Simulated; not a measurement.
# Ir(111) / 2 × (2 Rh(111), 2 Ir(111)) / Ir(111): do interface resistances add?, part 2 of 2

Aim: resistance against the number of bilayers, first Ir(111) / 2 × (2 Rh(111), 2 Ir(111)) / Ir(111).

unnamed code; plane-wave DFT, PBE, PAW files; ballistic transport by layer matching (Landauer), zero bias; PAW set soft_1 (the session's first sound run).

So far. Step 2 (With 2 films): The lead's potential steps by 0.5 meV from period to period, small in itself. The program estimates the junction's conductance to 4.6 % from the k-mesh, 0.2 % from the leads' distance from neutral and 0.2 % from their steps. Step 3 (With 3 films, bilayers 3): The conductance of the junction is 1.6e15 S/m², 5.4 % under the 1.7e15 S/m² of the last finished run, no more than the error estimates, leads' steps apart, of 4.6 and 4.6 % together.

## Step 4: With 4 films, bilayers 4

The stack now holds 4 films; the k-mesh follows the cell, and the energies span -0.27 to 0.27 eV.

System of this step: Ir(111) / 4 × (2 Rh(111), 2 Ir(111)) / Ir(111). The cell holds 24 atoms: 16 Ir and 8 Rh. Its edges and angles: a = 2.715 Å, b = 2.715 Å, c = 52.702 Å, α = 90.0°, β = 90.0°, γ = 120.0°. It derives from Ir and Rh. Regions: lead, 10 atoms (10 Ir); films, 14 atoms (8 Rh and 6 Ir). The structure is stacked along c, and the current runs across the ab planes.

input.yaml reads:

```yaml
crystal:
  lattice:
    - [2.7148657757, 0.0, 0.0]
    - [-1.3574328878, 2.3511427296, 0.0]
    - [0.0, 0.0, 52.7020399701]
  atoms:
    - { symbol: Ir, position: [0.0, 0.0, 0.0210302924] }
    - { symbol: Ir, position: [0.3333333333, 0.6666666667, 0.0630908773] }
    - { symbol: Ir, position: [0.6666666667, 0.3333333333, 0.1051514621] }
    - { symbol: Ir, position: [0.0, 0.0, 0.1472120469] }
    - { symbol: Rh, position: [0.3333333333, 0.6666666667, 0.1886817545] }
    - { symbol: Rh, position: [0.6666666667, 0.3333333333, 0.2295605848] }
    - { symbol: Ir, position: [0.0, 0.0, 0.2710302924] }
    - { symbol: Ir, position: [0.3333333333, 0.6666666667, 0.3130908773] }
    - { symbol: Rh, position: [0.6666666667, 0.3333333333, 0.3545605848] }
    - { symbol: Rh, position: [0.0, 0.0, 0.3954394152] }
    - { symbol: Ir, position: [0.3333333333, 0.6666666667, 0.4369091227] }
    - { symbol: Ir, position: [0.6666666667, 0.3333333333, 0.4789697076] }
    - { symbol: Rh, position: [0.0, 0.0, 0.5204394152] }
    - { symbol: Rh, position: [0.3333333333, 0.6666666667, 0.5613182455] }
    - { symbol: Ir, position: [0.6666666667, 0.3333333333, 0.6027879531] }
    - { symbol: Ir, position: [0.0, 0.0, 0.6448485379] }
    - { symbol: Rh, position: [0.3333333333, 0.6666666667, 0.6863182455] }
    - { symbol: Rh, position: [0.6666666667, 0.3333333333, 0.7271970758] }
    - { symbol: Ir, position: [0.0, 0.0, 0.7686667834] }
    - { symbol: Ir, position: [0.3333333333, 0.6666666667, 0.8107273682] }
    - { symbol: Ir, position: [0.6666666667, 0.3333333333, 0.8527879531] }
    - { symbol: Ir, position: [0.0, 0.0, 0.8948485379] }
    - { symbol: Ir, position: [0.3333333333, 0.6666666667, 0.9369091227] }
    - { symbol: Ir, position: [0.6666666667, 0.3333333333, 0.9789697076] }
kpoints:
  mp_grid: { grid: [16, 16, 1] }
hamiltonian:
  xc: pbe
  pseudopotentials: { kind: paw, paw: { folder: soft_1 } }
scf:
  occupations: { method: fermi_dirac, width: 0.1 }
output:
  transmission:
    leads: [[0, 1]]
    kmesh: [30, 30]
    e_range: [-0.27, 0.27]
    de: 0.036
  write_potential: true
  write_density: true
  volumetric_format: npy
```

Command:

```
$ dft run input.yaml --threads 4 --pin off --max-ram 8192MiB --backend cpu --events-out ev --progress --plain --runs-dir out
```

Numbers of over 12 decimals in the logs are rounded to 6 here.

What it wrote:

```text
[...]
Crystal: 24 atoms, lattice volume = 336.399 Å³
Basis set: ecut = 420 eV, 6639 PW (Γ)
Bands: 245, of which v1, the nominal top of the filled ones, is band 204 counted from 1 (203 counted from 0)
Symmetry: 12 space group operations
[...]
k-points: 30 of 256
[...]
--- Transmission ---
  basis      : 55 plane waves across, 94 finite elements along
  points     : 91, standing for a mesh of 30 x 30
[...]
filled         : 2.7 meV under the level at which it is neutral
    channels       : 1.575556e0 a spin
[...]
slowest decay  : 0.0338 /Å at (0.3333, 0.3333)
  junction   : crystal 0 to crystal 0, -1.52 to 48.97 Å
    transmission   : 1.211820e0 a spin
[...]
resistance     : 1.5310e-4 Ω µm² beyond half of each lead's own
[key lines of the parts left out:]
SCF converged after 11 iterations
Free energy (F): -242213.149183 eV
Fermi energy:    24.665988 eV
```

It took 2.3 min on 4 threads of Arm Neoverse V2, shared host; peak memory 2.7 GiB; 8.1 min of CPU time.

Numbers from this step:

| Item | Value |
| --- | --- |
| free energy | -242213.1492 eV |
| energy at zero smearing | -242212.7100 eV |
| step of the lead's potential | 1.6 meV |
| lead conductance per cell | 1.589 G₀ |
| conductance of the junction | 1.49e15 S/m² |
| junction conductance per cell | 1.227 G₀ |
| estimated errors of the junction's conductance | 0.4, 2.2, 4.6, 1.4, 0.1 % (energy step, band edges, k-mesh, leads' steps, distance from neutral) |
| area resistance that the stack adds (contact term taken off, spin by spin) | 0.1531 fΩ m² |

Per spin. The transmission, zone mean by energy, zero at the Fermi level:

```tsv
energy (eV)	transmission, zone mean
-0.270	1.33
-0.234	1.33
-0.198	1.36
-0.162	1.33
-0.126	1.29
-0.090	1.28
-0.054	1.26
-0.018	1.23
0.018	1.21
0.054	1.20
0.090	1.21
0.126	1.25
0.162	1.22
0.198	1.27
0.234	1.24
0.270	1.27
```

The conductance of the junction is 1.5e15 S/m², 5.2 % under the 1.6e15 S/m² of the last finished run, no more than the error estimates, leads' steps apart, of 4.6 and 4.6 % together.

## Step 5: With 5 films, bilayers 5

The stack now holds 5 films; the k-mesh follows the cell, and the energies span -0.27 to 0.27 eV.

System of this step: Ir(111) / 5 × (2 Rh(111), 2 Ir(111)) / Ir(111). The cell holds 27 atoms: 17 Ir and 10 Rh. Cell: a = 2.715 Å, b = 2.715 Å, c = 59.228 Å, α = 90.0°, β = 90.0°, γ = 120.0°. It derives from Ir and Rh. Regions: lead, 9 atoms (9 Ir); films, 18 atoms (10 Rh and 8 Ir). The structure is stacked along c, and the current runs across the ab planes.

input.yaml reads:

```yaml
crystal:
  lattice:
    - [2.7148657757, 0.0, 0.0]
    - [-1.3574328878, 2.3511427296, 0.0]
    - [0.0, 0.0, 59.2275140921]
  atoms:
    - { symbol: Ir, position: [0.0, 0.0, 0.0187132506] }
    - { symbol: Ir, position: [0.3333333333, 0.6666666667, 0.0561397517] }
    - { symbol: Ir, position: [0.6666666667, 0.3333333333, 0.0935662528] }
    - { symbol: Ir, position: [0.0, 0.0, 0.130992754] }
    - { symbol: Rh, position: [0.3333333333, 0.6666666667, 0.1678934786] }
    - { symbol: Rh, position: [0.6666666667, 0.3333333333, 0.2042684266] }
    - { symbol: Ir, position: [0.0, 0.0, 0.2411691513] }
    - { symbol: Ir, position: [0.3333333333, 0.6666666667, 0.2785956524] }
    - { symbol: Rh, position: [0.6666666667, 0.3333333333, 0.315496377] }
    - { symbol: Rh, position: [0.0, 0.0, 0.3518713251] }
    - { symbol: Ir, position: [0.3333333333, 0.6666666667, 0.3887720497] }
    - { symbol: Ir, position: [0.6666666667, 0.3333333333, 0.4261985508] }
    - { symbol: Rh, position: [0.0, 0.0, 0.4630992754] }
    - { symbol: Rh, position: [0.3333333333, 0.6666666667, 0.4994742235] }
    - { symbol: Ir, position: [0.6666666667, 0.3333333333, 0.5363749481] }
    - { symbol: Ir, position: [0.0, 0.0, 0.5738014492] }
    - { symbol: Rh, position: [0.3333333333, 0.6666666667, 0.6107021738] }
    - { symbol: Rh, position: [0.6666666667, 0.3333333333, 0.6470771219] }
    - { symbol: Ir, position: [0.0, 0.0, 0.6839778465] }
    - { symbol: Ir, position: [0.3333333333, 0.6666666667, 0.7214043476] }
    - { symbol: Rh, position: [0.6666666667, 0.3333333333, 0.7583050722] }
    - { symbol: Rh, position: [0.0, 0.0, 0.7946800203] }
    - { symbol: Ir, position: [0.3333333333, 0.6666666667, 0.8315807449] }
    - { symbol: Ir, position: [0.6666666667, 0.3333333333, 0.869007246] }
    - { symbol: Ir, position: [0.0, 0.0, 0.9064337472] }
    - { symbol: Ir, position: [0.3333333333, 0.6666666667, 0.9438602483] }
    - { symbol: Ir, position: [0.6666666667, 0.3333333333, 0.9812867494] }
kpoints:
  mp_grid: { grid: [16, 16, 1] }
hamiltonian:
  xc: pbe
  pseudopotentials: { kind: paw, paw: { folder: soft_1 } }
scf:
  occupations: { method: fermi_dirac, width: 0.1 }
output:
  transmission:
    leads: [[0, 1]]
    kmesh: [30, 30]
    e_range: [-0.27, 0.27]
    de: 0.036
  write_potential: true
  write_density: true
  volumetric_format: npy
```

What it wrote:

```text
[...]
Crystal: 27 atoms, lattice volume = 378.051 Å³
Basis set: ecut = 420 eV, 7463 PW (Γ)
Bands: 276, of which v1, the nominal top of the filled ones, is band 230 counted from 1 (229 counted from 0)
Symmetry: 12 space group operations
[...]
k-points: 30 of 256
[...]
--- Transmission ---
  basis      : 55 plane waves across, 107 finite elements along
  points     : 91, standing for a mesh of 30 x 30
[...]
filled         : 3.2 meV under the level at which it is neutral
    channels       : 1.575556e0 a spin
[...]
slowest decay  : 0.0346 /Å at (0.3333, 0.3333)
  junction   : crystal 0 to crystal 0, -0.70 to 56.31 Å
    transmission   : 1.155657e0 a spin
[...]
resistance     : 1.7993e-4 Ω µm² beyond half of each lead's own
[key lines of the parts left out:]
SCF converged after 11 iterations
Free energy (F): -266955.929807 eV
Fermi energy:    24.541030 eV
```

Run time: 2.7 min. Hardware: 4 threads; peak memory 3.3 GiB; 9.6 min of CPU time.

This step gave:

- free energy: -266955.9298 eV
- energy at zero smearing: -266955.4322 eV
- Fermi energy: 24.54 eV
- step of the lead's potential: 0.6 meV
- conductance of the junction: 1.43e15 S/m²
- junction conductance per cell: 1.179 G₀
- estimated errors of the junction's conductance: 0.5, 2.4, 4.6, 3, 0.2 % (energy step, band edges, k-mesh, leads' steps, distance from neutral)
- area resistance that the stack adds (contact term taken off, spin by spin): 0.1799 fΩ m²

Per spin. Transmission, zone mean against energy, zero at the Fermi level:

```tsv
energy (eV)	transmission, zone mean
-0.270	1.33
-0.234	1.32
-0.198	1.36
-0.162	1.31
-0.126	1.26
-0.090	1.25
-0.054	1.23
-0.018	1.18
0.018	1.16
0.054	1.14
0.090	1.17
0.126	1.19
0.162	1.19
0.198	1.24
0.234	1.22
0.270	1.24
```

The conductance of the junction is 1.4e15 S/m², 3.8 % under the 1.5e15 S/m² of the last finished run, within the error estimates, leads' steps apart, of 4.6 and 4.6 %.

## Step 6: The ladder

Times are for 4 threads of Arm Neoverse V2, shared host. Results by setting:

```tsv
no.	bilayers	area resistance that the stack adds (contact term taken off, spin by spin) (fΩ m²)	conductance of the junction (S/m²)	time	memory (GiB)
1	2	0.08422	1.66e15	2.5 min	1.3
2	3	0.1183	1.57e15	89 s	1.7
3	4	0.1531	1.49e15	2.3 min	2.7
4	5	0.1799	1.43e15	2.7 min	3.3
```

## Step 7: With 3 films

A repeat with a changed input, to see how far the result depends on it.

This step: plane-wave DFT, PBE, PAW files; ballistic transport by layer matching (Landauer), zero bias; changed: output.transmission.e_range = [-1, 1], output.transmission.de = 0.035; PAW set soft_1.

System of this step: Ir(111) / 3 × (2 Rh(111), 2 Ir(111)) / Ir(111). The cell holds 18 atoms: 12 Ir and 6 Rh. Its edges and angles: a = 2.715 Å, b = 2.715 Å, c = 39.527 Å, α = 90.0°, β = 90.0°, γ = 120.0°. It derives from Ir and Rh. Regions: lead, 8 atoms (8 Ir); films, 10 atoms (6 Rh and 4 Ir). The structure is stacked along c, and the current runs across the ab planes.

input.yaml reads:

```yaml
crystal:
  lattice:
    - [2.7148657757, 0.0, 0.0]
    - [-1.3574328878, 2.3511427296, 0.0]
    - [0.0, 0.0, 39.5265299776]
  atoms:
    - { symbol: Ir, position: [0.0, 0.0, 0.0280403899] }
    - { symbol: Ir, position: [0.3333333333, 0.6666666667, 0.0841211697] }
    - { symbol: Ir, position: [0.6666666667, 0.3333333333, 0.1402019495] }
    - { symbol: Ir, position: [0.0, 0.0, 0.1962827293] }
    - { symbol: Rh, position: [0.3333333333, 0.6666666667, 0.2515756727] }
    - { symbol: Rh, position: [0.6666666667, 0.3333333333, 0.3060807798] }
    - { symbol: Ir, position: [0.0, 0.0, 0.3613737232] }
    - { symbol: Ir, position: [0.3333333333, 0.6666666667, 0.417454503] }
    - { symbol: Rh, position: [0.6666666667, 0.3333333333, 0.4727474465] }
    - { symbol: Rh, position: [0.0, 0.0, 0.5272525535] }
    - { symbol: Ir, position: [0.3333333333, 0.6666666667, 0.582545497] }
    - { symbol: Ir, position: [0.6666666667, 0.3333333333, 0.6386262768] }
    - { symbol: Rh, position: [0.0, 0.0, 0.6939192202] }
    - { symbol: Rh, position: [0.3333333333, 0.6666666667, 0.7484243273] }
    - { symbol: Ir, position: [0.6666666667, 0.3333333333, 0.8037172707] }
    - { symbol: Ir, position: [0.0, 0.0, 0.8597980505] }
    - { symbol: Ir, position: [0.3333333333, 0.6666666667, 0.9158788303] }
    - { symbol: Ir, position: [0.6666666667, 0.3333333333, 0.9719596101] }
kpoints:
  mp_grid: { grid: [16, 16, 1] }
hamiltonian:
  xc: pbe
  pseudopotentials: { kind: paw, paw: { folder: soft_1 } }
scf:
  occupations: { method: fermi_dirac, width: 0.1 }
output:
  transmission: { leads: [[0, 1]], kmesh: [30, 30], e_range: [-1, 1], de: 0.035 }
  write_potential: true
  write_density: true
  volumetric_format: npy
```

What it wrote:

```text
[...]
Crystal: 18 atoms, lattice volume = 252.299 Å³
Basis set: ecut = 420 eV, 4975 PW (Γ)
Bands: 184, of which v1, the nominal top of the filled ones, is band 153 counted from 1 (152 counted from 0)
Symmetry: 12 space group operations
[...]
k-points: 30 of 256
[...]
SCF iter   1: F=—  HF=-181671.259578 eV  |F-HF|=—  |Δ(HF+E_count)|=         —  Δρ=1.59e-1  dr2=5.73e2  ethr=3.10e-3  ⟨swp⟩=5.0  Hψ=17095  notcnv=0  defer=101
[...]
SCF iter  10: F=-181659.867692 eV  HF=-181659.867692 eV  |F-HF|=6.79e-8  |Δ(HF+E_count)|=   5.56e-9  Δρ=1.21e-6  dr2=6.93e-8  ethr=3.27e-11  ⟨swp⟩=6.8  Hψ=14074  notcnv=0
SCF 1 converged in 10 iterations: F = -181659.867692 eV  dr2 = 6.93e-8
[...]
transmission: 647 of 6461 steps passed
transmission: 1294 of 6461 steps passed
[...]
transmission: 6461 of 6461 steps passed
SCF converged after 10 iterations
Free energy (F): -181659.867692 eV
[...]
Internal energy: -181659.212516 eV  (E = F + TS)
E sigma→0 (E₀):  -181659.540104 eV
Entropy (-TS):   -0.655176 eV (-36.399 meV/atom)
Fermi energy:    24.666943 eV
[...]
--- Band table (eV; the first three rows and the last of 30) ---
  k-point 0: bands = [... 149 lower, 23.4972, 23.4972, 23.5266, 23.5266, 23.5318, 23.5318, 23.5640, 23.5640, ... 27 higher]
  k-point 1: bands = [... 149 lower, 23.4201, 23.4802, 23.4878, 23.5074, 23.5639, 23.5668, 23.6173, 23.6348, ... 27 higher]
  k-point 2: bands = [... 149 lower, 23.0689, 23.0991, 23.1762, 23.2940, 23.3811, 23.5006, 23.6079, 23.6878, ... 27 higher]
  k-point 29: bands = [... 149 lower, 24.9014, 24.9775, 25.0018, 25.0271, 25.0592, 25.1152, 25.1832, 25.1952, ... 27 higher]
--- Transmission ---
  basis      : 55 plane waves across, 71 finite elements along
  points     : 91, standing for a mesh of 30 x 30
[...]
filled         : 5.2 meV under the level at which it is neutral
    channels       : 1.562222e0 a spin
[...]
slowest decay  : 0.0417 /Å at (0.3333, 0.3333)
  junction   : crystal 0 to crystal 0, 0.70 to 38.01 Å
    transmission   : 1.288229e0 a spin
[...]
resistance     : 1.1828e-4 Ω µm² beyond half of each lead's own
```

Elapsed: 2.7 min, on 4 threads; peak memory 1.7 GiB.

Numbers from this step:

- free energy: -181659.8677 eV
- energy at zero smearing: -181659.5401 eV
- Fermi energy: 24.67 eV
- step of the lead's potential: 3.2 meV
- lead conductance per cell: 1.588 G₀
- conductance of the junction: 1.57e15 S/m²
- junction conductance per cell: 1.293 G₀
- estimated errors of the junction's conductance: 0.2, 0.8, 4.6, 3.2, 0.2 % (energy step, band edges, k-mesh, leads' steps, distance from neutral)
- area resistance that the stack adds (contact term taken off, spin by spin): 0.1183 fΩ m²

Per spin. The transmission, zone mean by energy, zero at the Fermi level:

```tsv
energy (eV)	transmission, zone mean
-1.000	1.28
-0.930	1.27
-0.860	1.28
-0.790	1.30
-0.720	1.29
-0.650	1.36
-0.580	1.38
-0.510	1.41
-0.440	1.35
-0.370	1.35
-0.300	1.31
-0.230	1.36
-0.195	1.38
-0.160	1.37
-0.090	1.34
-0.020	1.30
0.015	1.29
0.085	1.27
0.155	1.26
0.225	1.28
0.295	1.28
0.365	1.24
0.435	1.28
0.505	1.30
0.540	1.31
0.575	1.29
0.645	1.29
0.715	1.23
0.785	1.15
0.855	0.956
0.925	0.845
0.995	0.820
```

The conductance of the junction is unchanged within 0.05 %.

## Step 8: Results

| Quantity | Value |
| --- | --- |
| area resistance, 2 films | 0.0842 fΩ m² |
| area resistance, 3 films | 0.118 fΩ m² |
| area resistance, 4 films | 0.153 fΩ m² |
| area resistance, 5 films | 0.180 fΩ m² |

What this shows: The stack adds 0.084 fΩ m² with 2 films and 0.18 fΩ m² with 5. From 3 to 5 films it grows by 52 %, though no single step exceeds the two runs' error estimates together. Atoms sit on ideal sites and aren't relaxed. Spin-orbit coupling is left out, which matters for Ir. Rh(111) is stretched by 0.95 % in plane to fit Ir(111), at its own atomic volume.

[Logs are printed without paths, hosts, clocks, repeated set-up lines and the standing remarks that a program may print on its own settings, such as how far it seeks lower states.]

[Hosts, paths, dates, database ids (printed as entryN), source tags and the programs' standing remarks are cut or masked in the printed files.]
